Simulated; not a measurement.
# CdBr2 (model cell, started as fluorite): following an unstable mode

Aim: this structure of CdBr2 (model cell, started as fluorite) is to be tested for unstable modes, and one is followed downhill.

Method: DFT PBEsol, scalar-relativistic, plane waves, norm-conserving pseudopotentials.

The structure was built from a prototype and need not be the compound's stable phase.

## 1. Set-up

The structure is cubic, space group Fm-3m (No. 225). The conventional cell has a = 6.861 Å, b = 6.861 Å, c = 6.861 Å, α = 90.00°, β = 90.00°, γ = 90.00°. Cd has 8 Br at 2.97 Å nearest. Br has 4 Cd at 2.97 Å nearest. Farther neighbours and most contacts between anions are not listed.

Coordinates:

```cif
data_structure
_symmetry_space_group_name_H-M 'P 1'
_symmetry_Int_Tables_number 1
_cell_length_a 4.8514
_cell_length_b 4.8514
_cell_length_c 4.8514
_cell_angle_alpha 60.000
_cell_angle_beta 60.000
_cell_angle_gamma 60.000
_cell_volume 80.74
loop_
_atom_site_label
_atom_site_type_symbol
_atom_site_fract_x
_atom_site_fract_y
_atom_site_fract_z
_atom_site_occupancy
Cd1 Cd 0.00000 0.00000 0.00000 1
Br2 Br 0.25000 0.25000 0.25000 1
Br3 Br 0.75000 0.75000 0.75000 1
```

## 2. Phonons on a q mesh

The cell comes from relaxations at this level that are not shown. Stability and thermal properties need the whole zone. Linear response on a 2×2×2 q mesh gives force constants as far as a supercell of that size would, and the tensors from the zone-centre run are typed in so that the long-range dipole term is interpolated apart.

Contents of input.yaml:

```yaml
crystal:
  lattice:
    - [0.0, 3.4304715765, 3.4304715765]
    - [3.4304715765, 0.0, 3.4304715765]
    - [3.4304715765, 3.4304715765, 0.0]
  atoms:
    - { symbol: Cd, position: [0.0, 0.0, 0.0] }
    - { symbol: Br, position: [0.25, 0.25, 0.25] }
    - { symbol: Br, position: [0.75, 0.75, 0.75] }
kpoints:
  mp_grid: { grid: [8, 8, 8] }
hamiltonian:
  xc: pbesol
  pseudopotentials: { kind: nc }
scf:
  occupations: { method: fixed }
output:
  eigenvalues: true
phonons:
  method: dfpt
  qmesh: [2, 2, 2]
  temperatures: { t_max: 1000, t_step: 50 }
  qpath:
    path:
      - [[0.0, 0.0, 0.0], [0.5, 0.0, 0.5], [0.625, 0.25, 0.625]]
      - [[0.375, 0.375, 0.75], [0.0, 0.0, 0.0], [0.5, 0.5, 0.5], [0.5, 0.25, 0.75], [0.5, 0.0, 0.5]]
    npoints: 10
  non_analytic_term:
    high_frequency_dielectric_tensor: [[5.9867, 0.0, 0.0], [0.0, 5.9867, 0.0], [0.0, 0.0, 5.9867]]
    born_effective_charges:
      - { species: Cd, tensor: [[3.0645, 0.0, 0.0], [0.0, 3.0645, 0.0], [0.0, 0.0, 3.0645]] }
      - { species: Br, tensor: [[-1.5322, 0.0, 0.0], [0.0, -1.5322, 0.0], [0.0, 0.0, -1.5322]] }
      - { species: Br, tensor: [[-1.5322, 0.0, 0.0], [0.0, -1.5322, 0.0], [0.0, 0.0, -1.5322]] }
    source: "zone-centre run at this cell"
```

On the command line:

```sh
> dft run input.yaml --threads 4 --pin off --max-ram 7168MiB --backend cpu --events-out ev --progress --plain --runs-dir out
```

Numbers of over 12 decimals in the logs are rounded to 6 here.

The log of the run:

```text
Warning: phonons: the dynamical matrix that this run interpolates holds no multipole term above the dipole-dipole one, and a site of this crystal is no centre of inversion, so its interpolated transverse optical and acoustic branches and sound speeds can stay off near Gamma, and the density of states and the thermodynamics with them. What a run solves at a wave vector of phonons.qpoints, Gamma apart, where the deck admits one, is free of this, and under fd what a larger phonons.supercell samples
Engine: dft, aarch64-unknown-linux-gnu
Pseudopotentials: kind: nc
Pseudopotential: Cd, nc, valence charge 20, recommended cutoff 1387.780699 eV (normal), Cd.nc.paw (PseudoDojo's, or run here from an input of PseudoDojo's: the run reads no file of this project's for it)
Pseudopotential: Br, nc, valence charge 7, recommended cutoff 625.861884 eV (normal), Br.nc.paw (PseudoDojo's, or run here from an input of PseudoDojo's: the run reads no file of this project's for it)
Functional definition: PBEsol
  exchange = pbesol_x
  correlation = pbesol_c
Crystal: 3 atoms, lattice volume = 80.741 Å³
Basis set: ecut = 1387.780699 eV, 9409 PW (Γ), exchange–correlation on 120×120×120 points (8 copies of the dense FFT grid, shifted against one another)
Bands: 21, of which v1, the nominal top of the filled ones, is band 17 counted from 1 (16 counted from 0)
Symmetry: 48 space group operations
k-points: 29 of 512
Non-local potential: Cd, projectors of the file, l = 0: 2, l = 1: 2, l = 2: 2
Non-local potential: Br, projectors of the file, l = 0: 2, l = 1: 2, l = 2: 2
Initial density: superposition of atomic densities (chi_scale 0.1, normalization cell, long waves kept (reshape's long-wave potential 0.00 eV rms))
Initial wavefunctions: pseudopotential atomic-orbital guess
Functional: x = pbesol(κ = 0.804, μ = 0.123457), c = pbesol(β = 0.046)
SCF iter   1: F=—  HF=-5625.681653 eV  |F-HF|=—  |Δ(HF+E_count)|=         —  Δρ=6.39e-2  dr2=2.91e0  ethr=3.10e-3  ⟨swp⟩=6.0  Hψ=2855  notcnv=0  defer=45
preconditioner: auto → none  [insulator: Δε(μ)=0.412 eV  Ē_g=12.203 eV  n_scr=14 (ndim 8)  ℏωp=21.1 eV  f_vac=0.070  ε∞_Penn≈4.0]
SCF iter   2: F=—  HF=-5624.745741 eV  |F-HF|=—  |Δ(HF+E_count)|=   9.36e-1  Δρ=2.29e-2  dr2=2.97e-1  ethr=3.10e-3  ⟨swp⟩=3.0  Hψ=1524  notcnv=0  defer=36
SCF iter   3: F=—  HF=-5624.647804 eV  |F-HF|=—  |Δ(HF+E_count)|=   9.79e-2  Δρ=7.20e-3  dr2=1.36e-2  ethr=8.72e-4  ⟨swp⟩=3.0  Hψ=1369  notcnv=0  defer=49
SCF iter   4: F=—  HF=-5624.647102 eV  |F-HF|=—  |Δ(HF+E_count)|=   7.02e-4  Δρ=7.61e-4  dr2=2.73e-4  ethr=3.99e-5  ⟨swp⟩=2.2  Hψ=1336  notcnv=0  defer=53
SCF iter   5: F=—  HF=-5624.647066 eV  |F-HF|=—  |Δ(HF+E_count)|=   3.59e-5  Δρ=8.08e-5  dr2=2.57e-6  ethr=8.03e-7  ⟨swp⟩=2.1  Hψ=1088  notcnv=0  defer=52
SCF iter   6: F=—  HF=-5624.646748 eV  |F-HF|=—  |Δ(HF+E_count)|=   3.18e-4  Δρ=2.66e-5  dr2=4.47e-7  ethr=7.56e-9  ⟨swp⟩=2.8  Hψ=1105  notcnv=0  defer=45
SCF iter   7: F=—  HF=-5624.646747 eV  |F-HF|=—  |Δ(HF+E_count)|=   8.44e-8  Δρ=2.24e-6  dr2=2.07e-9  ethr=1.32e-9  ⟨swp⟩=2.1  Hψ=982  notcnv=0  defer=45
SCF iter   8: F=—  HF=-5624.646747 eV  |F-HF|=—  |Δ(HF+E_count)|=   4.26e-9  Δρ=3.31e-7  dr2=6.11e-11  ethr=6.08e-12  ⟨swp⟩=3.0  Hψ=1178  notcnv=0  defer=45
SCF iter   9: F=-5624.646747 eV  HF=-5624.646747 eV  |F-HF|=2.73e-12  |Δ(HF+E_count)|=  1.16e-10  Δρ=4.84e-8  dr2=1.04e-12  ethr=1.00e-12  ⟨swp⟩=11.5  Hψ=4478  notcnv=0
SCF 1 converged in 9 iterations: F = -5624.646747 eV  dr2 = 1.04e-12
NSCF: frozen V_eff on 29 k-points
NSCF: frozen V_eff on 59 k-points
DFPT response loops at q = (0, 0, 0) (fractional): preconditioner auto → Resta (q_TF=auto, 2.362 Å⁻¹)  ε∞=15.1 (no band partly filled); β = 1.00, the filter's whole step (`scf.mixing.beta` (0.50) is not read by the response loops at its default; to damp them type it under 1.00, their step now; it binds the ground state too); Broyden in place of MSR1
NSCF: frozen V_eff on 300 k-points
DFPT response loops at q = (0, 0, -0.5) (fractional): mixed as the last ones told, above
NSCF: frozen V_eff on 190 k-points
DFPT response loops at q = (0, -0.5, -0.5) (fractional): mixed as the last ones told, above
SCF converged after 9 iterations
Free energy (F): -5624.646747 eV
Harris-Foulkes:  -5624.646747 eV  (|F-HF|=2.73e-12)
Internal energy: -5624.646747 eV  (E = F + TS)
E sigma→0 (E₀):  -5624.646747 eV
Fermi energy:    5.878108 eV
--- Per-component energies (eV) ---
  E_band       = -539.585778
  E_kinetic    = 1913.196525
  E_local      = -5795.752182  (includes V_loc(G=0)·N_el)
  E_nonlocal   = 229.700640
  E_hartree    = 1942.250586
  E_xc         = -934.670664
  E_vxc        = -771.231956  (∫ρ·V_xc dr)
  E_ewald      = -2979.371653
  E_smearing   = -0.000000  (= −TS)
  E_closure    = 0.000000  (closes the sum)
  Σ components = -5624.646747   (vs F -5624.646747, Δ=0.00e0)
--- Band table (eV; the first three rows and the last of 29) ---
  k-point 0: bands = [... 13 lower, 3.6323, 4.8825, 4.8825, 4.8825, 6.1428, 10.3935, 10.3935, 10.3935]
  k-point 1: bands = [... 13 lower, 3.6047, 4.3108, 4.7855, 4.7855, 6.9713, 10.4957, 10.6281, 10.6281]
  k-point 2: bands = [... 13 lower, 3.5471, 3.7926, 4.5555, 4.5555, 8.0277, 11.0822, 11.2758, 11.2758]
  k-point 28: bands = [... 13 lower, 3.6509, 3.6509, 5.7013, 5.8781, 8.3640, 12.0139, 12.7475, 12.7475]
--- Phonons (Γ-DFPT): 2 representative perturbations + reference (Σ response iterations 5) ---
  ASR residual: 2.768e-4 → 0.000e0 eV/Å²; symmetrization residual: 3.065e-5 eV/Å²
  ASR residual per site (eV/Å²): 2.77e-4 8.62e-5 8.62e-5
  Γ frequencies (cm⁻¹): 0.00 0.00 0.00 56.80 56.80 56.80 119.62 119.62 119.62
--- Phonons (arbitrary-q DFPT): 3 irreducible q on the 2×2×2 mesh ---
  q = [0.0000, 0.0000, 0.0000] (star 1, of the zone-centre solve; hermiticity 2.67e-5, symmetrization 5.35e-14): -0.00 0.00 0.00 56.80 56.80 56.80 119.62 119.62 119.62
  q = [0.0000, 0.0000, -0.5000] (star 4, 2 solved perturbations on 150 of 512 k-point pairs; hermiticity 1.01e-6, symmetrization 6.20e-8, the responses' own estimated error 1.2e-4 eV/Å²): 30.63 30.63 68.43 94.40 94.40 102.85 102.85 110.58 113.58
  q = [0.0000, -0.5000, -0.5000] (star 3, 4 solved perturbations in 308 linear systems a pass and spin channel, the states on 95 of 512 k-point pairs; hermiticity 1.43e-6, symmetrization 1.06e-8, the responses' own estimated error 1.2e-4 eV/Å²): -109.51 -74.84 -74.84 21.83 21.83 111.81 144.18 144.18 158.38
  sum rule: each row above includes the acoustic sum rule's correction from the zone centre's row sums; it moved no ω² by more than (0.82 cm⁻¹)²
  mesh force constants: q→R imaginary residual 1.10e-16; ASR residual 2.768e-4 → 0.000e0 eV/Å²; symmetrization residual 1.776e-15 eV/Å²
  interpolated dispersion: 63 rows × 9 modes
  density of states and harmonic sums: on the 16×16×16 q-mesh, interpolated from the force constants of a 2×2×2 supercell (with the dipole–dipole term of supplied tensors)
  largest difference from the sums on the solved wave vectors: F 2.84e-3 eV, S 8.77e-6 and C_V 5.92e-6 eV/K
  zero-point energy: 0.040335 eV/cell   skipped modes (ω ≤ 0): 226, of them read as no rigid motion or as one in doubt: 223 (1.568e0 modes/cell left out, lowest -109.51 cm⁻¹)   left out of the sums: 1.74e-1 of the cell's modes: C_V's classical limit lies that fraction below 3 k_B per atom; for a crystal, a wire or a layer, F and S can be off by more, and a phonons.interpolated_qmesh denser along its periods is the remedy for the sampling
```

Wall time 2.8 min (4 threads of Arm Neoverse V2, shared host); peak memory 3 GiB.

Numbers from this step:

```yaml
gap_on_the_k_mesh: 0.2647 eV
volume_per_atom: 26.91 Å³
sum_rule_residual_before_enforcement: 2.77e-4 eV/Å²
lowest_frequency_on_the_path: -109.5 cm⁻¹
point_group: m-3m
highest_frequency_on_the_path_or_at_a_solved_wavevector: 158.4 cm⁻¹
highest_optical_mode_at_the_zone_centre_no_lo_to_term: 119.6 cm⁻¹
lowest_optical_zone_centre_mode: 56.8 cm⁻¹
lowest_mode_on_the_q_mesh_acoustic_modes_at_gamma_apart: -109.5 cm⁻¹
```

Frequencies (cm⁻¹) solved at each irreducible wavevector; negative means imaginary. Frequencies by wavevector, by row:

| q in reciprocal lattice units | star | mode 1 | mode 2 | mode 3 | mode 4 | mode 5 | mode 6 | mode 7 | mode 8 | mode 9 |
| --- | --- | --- | --- | --- | --- | --- | --- | --- | --- | --- |
| 0 0 0 | 1 | 0 | 0 | 0 | 56.8 | 56.8 | 56.8 | 119.6 | 119.6 | 119.6 |
| 0 0 -0.5 | 4 | 30.6 | 30.6 | 68.4 | 94.4 | 94.4 | 102.8 | 102.8 | 110.6 | 113.6 |
| 0 -0.5 -0.5 | 3 | -109.5 | -74.8 | -74.8 | 21.8 | 21.8 | 111.8 | 144.2 | 144.2 | 158.4 |

Interpolated from a 2×2×2 q mesh, with the LO-TO term (at Γ the limit along the path; where Γ stands inside the path, tables give the limit on arrival). Phonon branches along the path, in cm⁻¹:

| point | branch 1 | branch 2 | branch 3 | branch 4 | branch 5 | branch 6 | branch 7 | branch 8 | branch 9 |
| --- | --- | --- | --- | --- | --- | --- | --- | --- | --- |
| Γ | 0 | 0 | 0 | 57 | 57 | 120 | 120 | 120 | 133 |
| halfway | -41 | -41 | 32 | 32 | 46 | 84 | 136 | 136 | 144 |
| X | -110 | -75 | -75 | 22 | 22 | 112 | 144 | 144 | 158 |
| halfway | -106 | -68 | -67 | 24 | 32 | 107 | 142 | 142 | 158 |
| U | -96 | -43 | -39 | 30 | 49 | 92 | 135 | 137 | 157 |
| jump to K | -96 | -43 | -39 | 30 | 49 | 92 | 135 | 137 | 157 |
| halfway | -41 | 38 | 40 | 62 | 90 | 98 | 100 | 124 | 141 |
| Γ | 0 | 0 | 0 | 57 | 57 | 120 | 120 | 120 | 133 |
| halfway | 30 | 30 | 44 | 67 | 67 | 116 | 116 | 116 | 125 |
| L | 31 | 31 | 68 | 94 | 94 | 103 | 103 | 111 | 114 |
| halfway | -52 | -39 | 29 | 58 | 74 | 97 | 99 | 141 | 145 |
| W | -92 | -85 | 22 | 75 | 75 | 93 | 93 | 152 | 156 |
| halfway | -103 | -78 | -35 | 22 | 43 | 102 | 132 | 147 | 158 |
| X | -110 | -75 | -75 | 22 | 22 | 112 | 144 | 144 | 158 |

The phonon branches as a text plot (rows in cm⁻¹):

```
    153 |       ***************                        **********
    142 |   ***************    **                    ***      ***
    130 |*******          *****  ***********       **        *
    119 |***                *  **   ************* **        *
    108 |  *      ******     **  ***          ******       *  ***
     97 |   *   **      ***    **                ********** **
     86 |      *           *   **              ** *        *
     75 |    **              **  *           **    *********
     64 |                  ****** ***     *** ******  ***  *
     52 |****             * ***  *********   *      **      **
     41 |  * ***        **  ********       **      **         *
     30 |      **      *****      ***     ***************      *
     19 | *      *******   *         *   **              ********
      8 |                               *
     -3 |**                          ***
    -15 |  *                        *
    -26 |   *                     **                 *
    -37 |    ***          *     **                    *
    -48 |       *        **    *                      *       *
    -59 |        *      *                              *
    -70 |         ******     **                        **      **
    -82 |        *          *                           *******
    -93 |         **      **                             ****
   -104 |           ******                                   ****
         Γ           X  U|K            Γ         L        W     X
```

Symmetry leaves 3 wavevectors to solve. The lowest mode among them, the acoustic zeros apart, lies at q = (0, -0.5, -0.5) and is imaginary, 109.5i cm⁻¹, so the energy falls along it.

## 3. The mode frozen in, largest atomic shift 0 Å

The mode followed lies at q = (0, -0.5, -0.5) with frequency 109.5i cm⁻¹, the softest among the wavevectors solved. At small amplitude the distorted cell has space group no. 137 by a symmetry search on the positions. The undistorted cell that holds it gives the zero of energy on the same k mesh.

System of this step: CdBr2 (model cell, started as fluorite). The structure is cubic, space group Fm-3m (No. 225). The conventional cell has a = 6.861 Å, b = 6.861 Å, c = 6.861 Å, α = 90.00°, β = 90.00°, γ = 90.00°. Cd has 8 Br at 2.97 Å nearest. Br has 4 Cd at 2.97 Å nearest. Farther neighbours and most contacts between anions are not listed.

Contents of input.yaml:

```yaml
crystal:
  lattice:
    - [0.0, -3.4304715765, -3.4304715765]
    - [0.0, 3.4304715765, -3.4304715765]
    - [6.8609431529, 0.0, 0.0]
  atoms:
    - { symbol: Cd, position: [0.0, 0.0, 0.0] }
    - { symbol: Cd, position: [0.5, 0.5, 0.5] }
    - { symbol: Br, position: [0.0, 0.5, 0.75] }
    - { symbol: Br, position: [0.5, 0.0, 0.25] }
    - { symbol: Br, position: [0.0, 0.5, 0.25] }
    - { symbol: Br, position: [0.5, 0.0, 0.75] }
kpoints:
  mp_grid: { grid: [6, 6, 6] }
hamiltonian:
  xc: pbesol
  pseudopotentials: { kind: nc }
scf:
  occupations: { method: gaussian, width: 0.02 }
output:
  forces: true
  stress: true
  eigenvalues: true
```

The log of the run:

```text
[...]
Crystal: 6 atoms, lattice volume = 161.481 Å³
Basis set: ecut = 1387.780699 eV, 18937 PW (Γ), exchange–correlation on 120×120×180 points (8 copies of the dense FFT grid, shifted against one another)
Bands: 41, of which v1, the nominal top of the filled ones, is band 34 counted from 1 (33 counted from 0)
Symmetry: 32 space group operations
[...]
k-points: 40 of 216
[...]
k-point 0: bands = [... 30 lower, 4.8827, 5.7118, 5.7118, 5.8728, 6.1427, 7.6646, 10.3935, 10.3935, ... 1 higher]
  k-point 1: bands = [... 30 lower, 4.9571, 5.6596, 5.6596, 5.6671, 6.6514, 7.6870, 10.2615, 10.6260, ... 1 higher]
  k-point 2: bands = [... 30 lower, 5.1270, 5.1640, 5.5191, 5.5191, 7.2835, 7.7185, 10.0513, 10.3362, ... 1 higher]
  k-point 39: bands = [... 30 lower, 5.7015, 5.7015, 5.8783, 5.8783, 8.3639, 8.3639, 12.0138, 12.0138, ... 1 higher]
[key lines of the parts left out:]
SCF converged after 10 iterations
Free energy (F): -11249.293011 eV
Fermi energy:    6.011968 eV
P = ⅓ Tr σ = 0.0045 GPa (0.045 kbar)
```

Elapsed: 23 s, on 4 threads; peak memory 1.6 GiB; 89 s of CPU time.

Numbers from this step:

- pressure: 0.004451 GPa
- gap on the k-mesh: 0.2644 eV
- energy from the undistorted cell: 0 meV/atom

The run ends at a pressure of 0.00 GPa.

## 4. The mode frozen in, largest atomic shift 0.6 Å

The atoms are moved along the unstable eigenvector, the largest shift by 0.6 Å, with the cell fixed.

input.yaml, the sections that differ from step 3:

```yaml
crystal:
  lattice:
    - [0.0, -3.4304715765, -3.4304715765]
    - [0.0, 3.4304715765, -3.4304715765]
    - [6.8609431529, 0.0, 0.0]
  atoms:
    - { symbol: Cd, position: [0.0, 0.0, 0.0] }
    - { symbol: Cd, position: [0.5, 0.5, 0.5] }
    - { symbol: Br, position: [0.0, 0.5, 0.8374515335] }
    - { symbol: Br, position: [0.5, 0.0, 0.1625484665] }
    - { symbol: Br, position: [0.0, 0.5, 0.3374515335] }
    - { symbol: Br, position: [0.5, 0.0, 0.6625484665] }
# kpoints, hamiltonian, scf, output: as in step 3
```

The log of the run:

```text
[...]
Crystal: 6 atoms, lattice volume = 161.481 Å³
Basis set: ecut = 1387.780699 eV, 18937 PW (Γ), exchange–correlation on 120×120×180 points (8 copies of the dense FFT grid, shifted against one another)
Bands: 41, of which v1, the nominal top of the filled ones, is band 34 counted from 1 (33 counted from 0)
Symmetry: 16 space group operations
[...]
k-points: 40 of 216
[...]
k-point 0: bands = [... 30 lower, 4.9482, 4.9482, 5.0408, 5.7291, 6.6526, 7.4811, 10.2920, 11.2753, ... 1 higher]
  k-point 1: bands = [... 30 lower, 4.5547, 4.9634, 4.9634, 5.4923, 6.9593, 7.5103, 10.2209, 11.0094, ... 1 higher]
  k-point 2: bands = [... 30 lower, 4.4381, 4.9002, 4.9910, 4.9910, 7.3755, 7.5709, 10.1106, 10.5376, ... 1 higher]
  k-point 39: bands = [... 30 lower, 4.8732, 4.8732, 5.0013, 5.0013, 10.2711, 10.2711, 12.6120, 12.6120, ... 1 higher]
[key lines of the parts left out:]
SCF converged after 8 iterations
Free energy (F): -11250.020861 eV
Fermi energy:    6.190842 eV
P = ⅓ Tr σ = 1.4338 GPa (14.338 kbar)
```

It took 21 s on 4 threads; peak memory 1.7 GiB; 81 s of CPU time.

This step gave:

| Property | Result |
| --- | --- |
| pressure | 1.434 GPa |
| gap on the k-mesh | 0.9236 eV |
| energy from the undistorted cell | -121.3 meV/atom |

The energy, extrapolated to zero smearing, is -121.31 meV/atom against the undistorted cell.

The run ends at a pressure of 1.43 GPa, with forces up to 0.096 eV/Å.

## 5. Energy along the mode, all amplitudes (two of the runs are shown above)

An imaginary frequency means negative curvature, so the energy should fall and then rise again as anharmonic terms take over.

This step gave:

| Property | Result |
| --- | --- |
| depth at the lowest point sampled | 121.3 meV/atom |
| largest atomic shift at that point | 0.6 Å |

The energy from the parent by largest atomic shift:

| largest atomic shift (Å) | energy from the parent (meV/atom) |
| --- | --- |
| 0.000 | 0 |
| 0.040 | -1.87 |
| 0.080 | -7.28 |
| 0.140 | -20.9 |
| 0.220 | -45.7 |
| 0.320 | -79.0 |
| 0.450 | -112 |
| 0.600 | -121 |

Displacement at unit largest shift by atom:

| atom | x (Å) | y (Å) | z (Å) | size |
| --- | --- | --- | --- | --- |
| Cd1 | 0.00 | 0.00 | 0.00 | 0.00 |
| Cd2 | 0.00 | 0.00 | 0.00 | 0.00 |
| Br3 | 1.00 | 0.00 | 0.00 | 1.00 |
| Br4 | -1.00 | 0.00 | 0.00 | 1.00 |
| Br5 | 1.00 | 0.00 | 0.00 | 1.00 |
| Br6 | -1.00 | 0.00 | 0.00 | 1.00 |

The lowest of the steps tried is the last one, at 0.6 Å, 121 meV/atom below the parent; the bottom of the well need not coincide with a step.

(Continued in part 2 of 3.)

[Logs are printed without paths, hosts, clocks, repeated set-up lines and the standing remarks that a program may print on its own settings, such as how far it seeks lower states.]

[Hosts, paths, dates, database ids (printed as entryN), source tags and the programs' standing remarks are cut or masked in the printed files.]
